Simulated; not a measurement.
# Collinear magnetic orders of 1 ML Ni on Pt(001), 2 substrate layers

Wanted: the moments of 1 ML Ni on Pt(001), 2 substrate layers and the energy of each order that was tried.

Calculated with an electronic-structure code; PBE; plane-wave spin-polarised DFT, collinear, PAW, self-consistent single point; PAW set soft_1.

### 1. Starting point

The cell holds 3 atoms: 2 Pt and 1 Ni. Its edges and angles: a = 2.773 Å, b = 2.773 Å, c = 17.708 Å, α = 90.0°, β = 90.0°, γ = 90.0°. pseudomorphic film on a typed substrate lattice, hard-sphere layer spacings, unrelaxed, 14 A of vacuum. Vacuum lies along c.

As a file:

```cif
data_structure
_symmetry_space_group_name_H-M 'P 1'
_symmetry_Int_Tables_number 1
_cell_length_a 2.7731
_cell_length_b 2.7731
_cell_length_c 17.7084
_cell_angle_alpha 90.000
_cell_angle_beta 90.000
_cell_angle_gamma 90.000
_cell_volume 136.18
loop_
_atom_site_label
_atom_site_type_symbol
_atom_site_fract_x
_atom_site_fract_y
_atom_site_fract_z
_atom_site_occupancy
Pt1 Pt 0.00000 0.00000 0.39529 1
Pt2 Pt 0.50000 0.50000 0.50603 1
Ni3 Ni 0.00000 0.00000 0.60471 1
```

### 2. Start 1: ferro +

The density is converged from the given moments; the state reached depends on that start.

All moments start parallel, the simplest order.

Input file input.yaml:

```yaml
crystal:
  lattice:
    - [2.773131, 0.0, 0.0]
    - [0.0, 2.773131, 0.0]
    - [0.0, 0.0, 17.708389]
  atoms:
    - { symbol: Pt, position: [0.0, 0.0, 0.395293] }
    - { symbol: Pt, position: [0.5, 0.5, 0.506026] }
    - { symbol: Ni, position: [0.0, 0.0, 0.604707], spin: 1.0 }
magnetization:
  spin_polarized: true
kpoints:
  mp_grid: { grid: [16, 16, 1] }
hamiltonian:
  xc: pbe
  pseudopotentials: { kind: paw, paw: { folder: soft_1 } }
scf:
  occupations: { method: fermi_dirac, width: 0.1 }
  lower_state_search: "off"
checkpoint:
  write: ground.run
  compress: false
  write_wavefunctions: false
  write_every: 100000
```

Started as:

```console
> dft run input.yaml --threads 4 --pin off --max-ram 8192MiB --backend cpu --events-out ev --progress --plain --runs-dir out
```

Numbers of over 12 decimals in the logs are rounded to 6 here.

Output:

```text
Engine: dft, aarch64-unknown-linux-gnu
Pseudopotentials: kind: paw
Pseudopotential: Pt, paw, valence charge 18, recommended cutoff 420 eV (normal), soft_1/Pt.paw
Pseudopotential: Ni, paw, valence charge 18, recommended cutoff 420 eV (normal), soft_1/Ni.paw
Functional definition: PBE
  parameter kappa = 0.804
  parameter beta = 0.066725
  exchange = pbe_x(kappa = kappa, mu = beta*pi^2/3)
  correlation = pbe_c(beta = beta)
Crystal: 3 atoms, lattice volume = 136.182 Å³
Basis set: ecut = 420 eV, 2687 PW (Γ)
Bands: 33, of which v1, the nominal top of the filled ones, is band 27 counted from 1 (26 counted from 0)
Symmetry: 8 space group operations
Space group: P4mm (ITA 99), of the structure as read, at distance tolerance 5.1e-5 Å
Magnetic group: BNS 99.163 (UNI 823), of the structure as read, at distance tolerance 5.1e-5 Å
k-points: 45 of 256
Non-local potential: Pt, projectors of the file, l = 0: 3, l = 1: 2, l = 2: 2, l = 3: 1
Non-local potential: Ni, projectors of the file, l = 0: 3, l = 1: 2, l = 2: 3, l = 3: 1
PAW form: soft (Blöchl's): semilocal exchange-correlation on the pseudo side does not see the compensation charge
PAW one-centre angular grid: Pt, 590 points (default); XC on 64 Gauss nodes
PAW one-centre angular grid: Ni, 590 points (default); XC on 64 Gauss nodes
Initial density: superposition of atomic densities (neutral atoms: chi_scale 0, normalization atom)
Starting moments: Σ|m| = 1 μB on 1 of 3 sites
Initial wavefunctions: pseudopotential atomic-orbital guess
Functional: x = pbe(κ = 0.804, μ = 0.219515), c = pbe(β = 0.066725)
SCF iter   1: F=—  HF=-30892.052926 eV  |F-HF|=—  |Δ(HF+E_count)|=         —  Δρ=1.12e-1 (↑4.88e-2 ↓1.12e-1)  dr2=6.54e1  dr2_m=1.69e0  M=0.053 μB ∫|m|=0.103 μB  β_m=0.30  ethr=3.10e-3  ⟨swp⟩=8.1  Hψ=13760  notcnv=0
preconditioner: auto → LDOS  [metal: Δε(μ)=0.002 eV  Ē_g=7.232 eV  σ=0.100 eV  W_gap=0.01  n_scr=24 (ndim 8)  ℏωp=17.4 eV  f_vac=0.597  D(μ)=3.58/eV (n_scr^D=12)]
spin=Collinear: LDOS preconditioning applied to the charge; magnetization (m = ρ↑ − ρ↓) channel mixes plain (no charge-response kernel on spin).
SCF iter   2: F=—  HF=-30888.569696 eV  |F-HF|=—  |Δ(HF+E_count)|=    3.48e0  Δρ=9.51e-2 (↑4.87e-2 ↓9.51e-2)  dr2=2.63e1  dr2_m=7.13e-1  M=1.348 μB ∫|m|=1.383 μB  β_m=1.00  ethr=3.10e-3  ⟨swp⟩=3.3  Hψ=7675  notcnv=0  defer=9
SCF iter   3: F=—  HF=-30887.737158 eV  |F-HF|=—  |Δ(HF+E_count)|=   8.33e-1  Δρ=7.86e-2 (↑1.63e-2 ↓7.86e-2)  dr2=1.80e1  dr2_m=2.04e0  M=0.363 μB ∫|m|=0.441 μB  β_m=0.30  ethr=3.10e-3  ⟨swp⟩=2.5  Hψ=6693  notcnv=0  defer=8
SCF iter   4: F=—  HF=-30887.650123 eV  |F-HF|=—  |Δ(HF+E_count)|=   8.70e-2  Δρ=6.78e-2 (↑2.47e-2 ↓6.78e-2)  dr2=2.17e1  dr2_m=6.62e-1  M=1.649 μB ∫|m|=1.698 μB  β_m=1.00  ethr=3.10e-3  ⟨swp⟩=2.2  Hψ=4742  notcnv=0  defer=25
SCF iter   5: F=—  HF=-30887.127550 eV  |F-HF|=—  |Δ(HF+E_count)|=   5.23e-1  Δρ=2.50e-2 (↑2.50e-2 ↓5.28e-3)  dr2=1.73e0  dr2_m=2.38e-1  M=1.406 μB ∫|m|=1.476 μB  β_m=0.30  ethr=3.10e-3  ⟨swp⟩=2.0  Hψ=3985  notcnv=0  defer=19
SCF iter   6: F=—  HF=-30887.231889 eV  |F-HF|=—  |Δ(HF+E_count)|=   1.04e-1  Δρ=1.90e-2 (↑1.90e-2 ↓4.65e-3)  dr2=7.65e-1  dr2_m=1.60e-1  M=1.369 μB ∫|m|=1.451 μB  β_m=0.30  ethr=3.10e-3  ⟨swp⟩=1.0  Hψ=3011  notcnv=0  defer=19
SCF iter   7: F=—  HF=-30887.282138 eV  |F-HF|=—  |Δ(HF+E_count)|=   5.02e-2  Δρ=1.83e-2 (↑1.25e-2 ↓1.83e-2)  dr2=8.98e-2  dr2_m=2.96e-1  M=1.192 μB ∫|m|=1.286 μB  β_m=0.30  ethr=1.42e-3  ⟨swp⟩=1.9  Hψ=3315  notcnv=0  defer=19
SCF iter   8: F=—  HF=-30887.311069 eV  |F-HF|=—  |Δ(HF+E_count)|=   2.89e-2  Δρ=1.04e-2 (↑8.73e-3 ↓1.04e-2)  dr2=5.99e-3  dr2_m=1.14e-1  M=1.230 μB ∫|m|=1.326 μB  β_m=1.00  ethr=1.66e-4  ⟨swp⟩=1.8  Hψ=4149  notcnv=0  defer=19
SCF iter   9: F=—  HF=-30887.341830 eV  |F-HF|=—  |Δ(HF+E_count)|=   3.08e-2  Δρ=2.71e-3 (↑9.95e-4 ↓2.71e-3)  dr2=3.03e-2  dr2_m=2.00e-3  M=1.273 μB ∫|m|=1.381 μB  β_m=1.00  ethr=1.11e-5  ⟨swp⟩=2.2  Hψ=5748  notcnv=0  defer=19
SCF iter  10: F=—  HF=-30887.342019 eV  |F-HF|=—  |Δ(HF+E_count)|=   1.89e-4  Δρ=1.54e-3 (↑9.44e-4 ↓1.54e-3)  dr2=1.01e-3  dr2_m=1.90e-3  M=1.256 μB ∫|m|=1.370 μB  β_m=0.30  ethr=1.11e-5  ⟨swp⟩=1.1  Hψ=3005  notcnv=0  defer=19
[...]
Mixer restart at iter 14: flushing history
spin-set hold released at iteration 14 (site moments contracting): the magnetisation degrees of freedom join the quasi-Newton model from the next iteration; the mixer history was flushed
SCF iter  15: F=—  HF=-30887.343476 eV  |F-HF|=—  |Δ(HF+E_count)|=   9.24e-5  Δρ=5.91e-4 (↑2.80e-4 ↓5.91e-4)  dr2=2.94e-4  dr2_m=2.36e-4  M=1.266 μB ∫|m|=1.382 μB  β_m=0.65  ethr=3.78e-7  ⟨swp⟩=1.4  Hψ=3118  notcnv=0  defer=19
SCF iter  16: F=—  HF=-30887.343595 eV  |F-HF|=—  |Δ(HF+E_count)|=   1.19e-4  Δρ=3.20e-4 (↑6.53e-5 ↓3.20e-4)  dr2=3.71e-4  dr2_m=2.75e-5  M=1.268 μB ∫|m|=1.385 μB  β_m=0.82  ethr=3.78e-7  ⟨swp⟩=2.0  Hψ=3611  notcnv=0  defer=19
SCF iter  17: F=—  HF=-30887.343633 eV  |F-HF|=—  |Δ(HF+E_count)|=   3.76e-5  Δρ=1.96e-4 (↑4.89e-5 ↓1.96e-4)  dr2=3.30e-5  dr2_m=1.20e-5  M=1.274 μB ∫|m|=1.391 μB  β_m=0.71  ethr=3.78e-7  ⟨swp⟩=1.6  Hψ=3136  notcnv=0  defer=19
SCF iter  18: F=—  HF=-30887.343632 eV  |F-HF|=—  |Δ(HF+E_count)|=   1.09e-6  Δρ=7.97e-5 (↑7.97e-5 ↓7.23e-5)  dr2=1.37e-5  dr2_m=1.86e-6  M=1.274 μB ∫|m|=1.391 μB  β_m=0.70  ethr=6.11e-8  ⟨swp⟩=2.2  Hψ=5230  notcnv=0  defer=19
SCF iter  19: F=—  HF=-30887.343632 eV  |F-HF|=—  |Δ(HF+E_count)|=   6.46e-7  Δρ=7.76e-5 (↑2.51e-5 ↓7.76e-5)  dr2=6.65e-6  dr2_m=2.42e-6  M=1.275 μB ∫|m|=1.393 μB  β_m=0.85  ethr=2.53e-8  ⟨swp⟩=2.4  Hψ=4985  notcnv=0  defer=19
SCF iter  20: F=—  HF=-30887.343633 eV  |F-HF|=—  |Δ(HF+E_count)|=   1.10e-6  Δρ=5.98e-5 (↑2.15e-5 ↓5.98e-5)  dr2=3.24e-6  dr2_m=1.35e-6  M=1.276 μB ∫|m|=1.394 μB  β_m=0.69  ethr=1.23e-8  ⟨swp⟩=2.1  Hψ=4253  notcnv=0  defer=19
SCF iter  21: F=—  HF=-30887.343633 eV  |F-HF|=—  |Δ(HF+E_count)|=   1.04e-7  Δρ=1.39e-5 (↑9.49e-6 ↓1.39e-5)  dr2=1.22e-7  dr2_m=1.06e-7  M=1.276 μB ∫|m|=1.394 μB  β_m=0.85  ethr=6.00e-9  ⟨swp⟩=1.9  Hψ=3604  notcnv=0  defer=19
SCF iter  22: F=—  HF=-30887.343634 eV  |F-HF|=—  |Δ(HF+E_count)|=   4.32e-8  Δρ=8.70e-6 (↑3.32e-6 ↓8.70e-6)  dr2=2.57e-7  dr2_m=2.93e-8  M=1.277 μB ∫|m|=1.395 μB  β_m=0.72  ethr=1.85e-10  ⟨swp⟩=3.0  Hψ=7279  notcnv=0
SCF iter  23: F=-30887.343633 eV  HF=-30887.343634 eV  |F-HF|=3.99e-8  |Δ(HF+E_count)|=   1.59e-9  Δρ=3.72e-6 (↑1.55e-6 ↓3.72e-6)  dr2=4.12e-8  dr2_m=2.94e-9  M=1.277 μB ∫|m|=1.395 μB  ethr=1.85e-10  ⟨swp⟩=1.0  Hψ=7537  notcnv=0
SCF 1 converged in 23 iterations: F = -30887.343633 eV  dr2 = 4.12e-8
  greatest PAW one-centre occupation: 1.001 electrons in one spin orbital (limit 2), on the Ni atom at site 2 (counted from 0), in its partial waves of l = 1
SCF converged after 23 iterations
Magnetization: 1.2767 μB (27.6384 up, 26.3616 down)
Absolute magnetization: 1.3951 μB (∫|ρ↑−ρ↓|, with the PAW one-centre terms)
Spin contamination: 0.0622 ħ² per cell (⟨S²⟩ above its minimum at these occupations)
Per-site moments (μB) at R_I (Å): [(0.158315, 1.1439165375), (0.271155, 1.083456), (0.883659, 1.083456)]
Free energy (F): -30887.343633 eV
Harris-Foulkes:  -30887.343634 eV  (|F-HF|=3.99e-8)
Internal energy: -30887.170856 eV  (E = F + TS)
E sigma→0 (E₀):  -30887.257245 eV
Entropy (-TS):   -0.172778 eV (-57.593 meV/atom)
Fermi energy:    3.053078 eV
--- Per-component energies (eV) ---
  E_band       = -1519.431441
  E_kinetic    = 1527.541642
  E_local      = -55153.917819  (includes V_loc(G=0)·N_el)
  E_nonlocal   = 294.151844
  E_hartree    = 26868.064806
  E_xc         = -572.916005
  E_vxc        = -681.982878  (∫ρ·V_xc dr)
  E_paw        = -20628.485634  (= ΣΔE_a)
  E_vpaw       = -1241.369487  (= ΣTr[D̂ρ^β])
  E_aug_tail   = 0.003099  (compensation charges beyond the density's cutoff)
  E_ewald      = 16778.387213
  E_smearing   = -0.172778  (= −TS)
  E_closure    = -0.000000  (closes the sum)
  Σ components = -30887.343633   (vs F -30887.343633, Δ=0.00e0)
```

It took 14 s on 4 threads of Arm Neoverse V2, shared host; peak memory 0.56 GiB; 55 s of CPU time.

The column dr2 measures how far the density is from self-consistency, as an energy; F and HF (Harris–Foulkes) agree once it is small.

Site moment by atom:

| atom | site moment (μB) |
| --- | --- |
| Pt1 | 0.158 |
| Pt2 | 0.271 |
| Ni3 | 0.884 |

The run ends ferromagnetic, with moments up to 0.884 μB.

### 3. Start 2: antiferro q=(1/2,1/2,0) +−

Wavevectors q are in fractions of the reciprocal vectors of the first cell as typed.

Now an order with opposed moments, at the same cutoff and smearing.

This order needs a doubled cell of 6 atoms.

input.yaml, the sections that differ from step 2:

```yaml
crystal:
  lattice:
    - [5.546262, 0.0, 0.0]
    - [2.773131, 2.773131, 0.0]
    - [0.0, 0.0, 17.708389]
  atoms:
    - { symbol: Pt, position: [0.0, 0.0, 0.395293] }
    - { symbol: Pt, position: [0.5, 0.0, 0.395293] }
    - { symbol: Pt, position: [0.0, 0.5, 0.506026] }
    - { symbol: Pt, position: [0.5, 0.5, 0.506026] }
    - { symbol: Ni, position: [0.0, 0.0, 0.604707], spin: 1.0 }
    - { symbol: Ni, position: [0.5, 0.0, 0.604707], spin: -1.0 }
kpoints:
  mp_grid: { grid: [8, 16, 1] }
# magnetization, hamiltonian, scf, checkpoint: as in step 2
```

Output:

```text
[...]
Crystal: 6 atoms, lattice volume = 272.364 Å³
Basis set: ecut = 420 eV, 5363 PW (Γ)
Bands: 66, of which v1, the nominal top of the filled ones, is band 54 counted from 1 (53 counted from 0)
[... 1 set-up line left out ...]
[...]
k-points: 25 of 128
[...]
Starting moments: Σ|m| = 2 μB on 2 of 6 sites
Starting magnetic order: antiferromagnet; a translation exchanges its spin sublattices: spin-degenerate at every k-point
[...]
SCF iter   1: F=—  HF=-61784.125311 eV  |F-HF|=—  |Δ(HF+E_count)|=         —  Δρ=8.64e-2 (↑8.64e-2 ↓8.64e-2)  dr2=1.31e2  dr2_m=3.32e0  M=0.000 μB ∫|m|=0.198 μB  β_m=0.30  ethr=3.10e-3  ⟨swp⟩=8.0  Hψ=7216  notcnv=0  defer=14
[...]
SCF iter  27: F=-61774.578762 eV  HF=-61774.578762 eV  |F-HF|=2.46e-8  |Δ(HF+E_count)|=   1.11e-7  Δρ=8.51e-7 (↑8.51e-7 ↓8.51e-7)  dr2=1.18e-8  dr2_m=3.67e-10  M=0.000 μB ∫|m|=0.602 μB  ethr=5.27e-11  ⟨swp⟩=1.0  Hψ=4883  notcnv=0
SCF 1 converged in 27 iterations: F = -61774.578762 eV  dr2 = 1.18e-8
[...]
SCF converged after 27 iterations
Magnetization: 0.0000 μB (54.0000 up, 54.0000 down)
Absolute magnetization: 0.6071 μB (∫|ρ↑−ρ↓|, with the PAW one-centre terms)
[...]
Per-site moments (μB) at R_I (Å): [(0.015077, 1.1439165375), (-0.015077, 1.1439165375), (-6.000467704306626e-17, 1.083456), (6.489166082581258e-17, 1.083456), (0.242409, 1.083456), (-0.242409, 1.083456)]
Free energy (F): -61774.578762 eV
[...]
Internal energy: -61774.123883 eV  (E = F + TS)
E sigma→0 (E₀):  -61774.351322 eV
Entropy (-TS):   -0.454880 eV (-75.813 meV/atom)
Fermi energy:    3.013687 eV
[...]
```

Elapsed: 22 s, on 4 threads; peak memory 0.95 GiB; 86 s of CPU time.

Site moment by atom:

| atom | site moment (μB) |
| --- | --- |
| Pt1 | 0.015 |
| Pt2 | -0.015 |
| Pt3 | 0.000 |
| Pt4 | 0.000 |
| Ni5 | 0.242 |
| Ni6 | -0.242 |

The run ends antiferromagnetic, with moments up to 0.242 μB, 18.1 meV an atom above the first run in free energy.

### 4. Order 3, typed as antiferro q=(0,1/2,0) +−

The density is converged from the given moments; the state reached depends on that start.

This order needs a doubled cell of 6 atoms.

This run holds the same structure in another cell (a 5.546 → 2.773 Å, b 3.922 → 5.546 Å, γ 45.0 → 90.0°).

input.yaml, the sections that differ from step 3:

```yaml
crystal:
  lattice:
    - [2.773131, 0.0, 0.0]
    - [0.0, 5.546262, 0.0]
    - [0.0, 0.0, 17.708389]
  atoms:
    - { symbol: Pt, position: [0.0, 0.0, 0.395293] }
    - { symbol: Pt, position: [0.0, 0.5, 0.395293] }
    - { symbol: Pt, position: [0.5, 0.25, 0.506026] }
    - { symbol: Pt, position: [0.5, 0.75, 0.506026] }
    - { symbol: Ni, position: [0.0, 0.0, 0.604707], spin: 1.0 }
    - { symbol: Ni, position: [0.0, 0.5, 0.604707], spin: -1.0 }
kpoints:
  mp_grid: { grid: [16, 8, 1] }
# magnetization, hamiltonian, scf, checkpoint: as in step 3
```

Output:

```text
[...]
Crystal: 6 atoms, lattice volume = 272.364 Å³
Basis set: ecut = 420 eV, 5341 PW (Γ)
Bands: 66, of which v1, the nominal top of the filled ones, is band 54 counted from 1 (53 counted from 0)
Symmetry: 4 space group operations
[...]
k-points: 45 of 128
[...]
Starting moments: Σ|m| = 2 μB on 2 of 6 sites
[...]
Per-site moments (μB) at R_I (Å): [(-0.061098, 1.1439165375), (0.061098, 1.1439165375), (-2.5737801687384424e-17, 1.083456), (4.079294957545072e-17, 1.083456), (0.583742, 1.083456), (-0.583742, 1.083456)]
Free energy (F): -61774.596409 eV
[...]
Internal energy: -61774.166596 eV  (E = F + TS)
E sigma→0 (E₀):  -61774.381503 eV
Entropy (-TS):   -0.429813 eV (-71.636 meV/atom)
Fermi energy:    3.037771 eV
[...]
[key lines of the parts left out:]
SCF converged after 23 iterations
Magnetization: 0.0000 μB (54.0000 up, 54.0000 down)
```

Run time: 28 s. Hardware: 4 threads; peak memory 1.2 GiB.

Site moment by atom:

| atom | site moment (μB) |
| --- | --- |
| Pt1 | -0.061 |
| Pt2 | 0.061 |
| Pt3 | 0.000 |
| Pt4 | 0.000 |
| Ni5 | 0.584 |
| Ni6 | -0.584 |

The run ends antiferromagnetic, with moments up to 0.584 μB, 15.1 meV an atom above the first run in free energy.

### 5. Ranking

Lowest of the starts tried; no proof of the ground state. Ranking, by row:

| typed order | final state | order kept | energy over the lowest (meV an atom) | energy (meV a magnetic atom) | largest moment (μB) | net moment (μB a cell) | atoms |
| --- | --- | --- | --- | --- | --- | --- | --- |
| ferro + | ferromagnetic | yes | 0 | 0 | 0.884 | 1.277 | 3 |
| antiferro q=(0,1/2,0) +- | antiferromagnetic | yes | 15.14 | 45.43 | 0.584 | 0 | 6 |
| antiferro q=(1/2,1/2,0) +- | antiferromagnetic | yes | 18.08 | 54.25 | 0.242 | 0 | 6 |

### 6. Do the couplings give these energies?

Couplings from a run on the lowest state (constrained moments), for some of the shells:

| pair | distance (Å) | mean J (meV) | range within the shell (meV) |
| --- | --- | --- | --- |
| Ni–Ni | 2.77 | 12.0 | 0 |
| Ni–Ni | 3.92 | 1.72 | 0 |
| Ni–Ni | 5.55 | 0.234 | 0 |
| Ni–Ni | 6.20 | -0.218 | 0 |
| Ni–Ni | 7.84 | 0.0952 | 0 |

With E = −Σ J e·e over ordered pairs, summed pair by pair out to 8.32 Å, the orders cost (meV a magnetic atom):

| typed order | self-consistent | from the couplings |
| --- | --- | --- |
| ferro + | 0.0 | 0.0 |
| antiferro q=(0,1/2,0) +- | 45.4 | 59.1 |
| antiferro q=(1/2,1/2,0) +- | 54.3 | 90.7 |

### 7. What came out

* lowest state found: ferromagnetic (typed ferro +)
* largest site moment in that state: 0.884 μB
* net moment a cell in that state: 1.28 μB
* next state: antiferromagnetic, 45.4 meV a magnetic atom higher

In words: Of the runs that finished, the ferromagnetic state from the start «ferro +» lies lowest, with moments up to 0.884 μB, 45 meV a magnetic atom below the next, an antiferromagnetic state. The couplings rank the orders as the self-consistent runs do; the largest miss is 36.5 meV, on an order at 54.3 meV. These are free energies at a smearing of 0.1 eV.

To bear in mind: Only free energies at a smearing of 0.1 eV are compared; with states at the Fermi level the differences shift at zero width. Only the starts of this study were tried, which is no proof of the ground state: further patterns and wavevectors are not in the ranking. The program's own search for lower states was off in the run that this rests on.

[Logs and program files are shortened in this print: banners, set-up blocks, solver, clock and traceback lines can be left out without a mark of their own.]

[Logs are printed without paths, hosts, clocks, repeated set-up lines and the standing remarks that a program may print on its own settings, such as how far it seeks lower states.]

[Hosts, paths, dates, database ids (printed as entryN), source tags and the programs' standing remarks are cut or masked in the printed files.]

[Where a cell is said to come from a database of computed structures, the database is the Materials Project.]
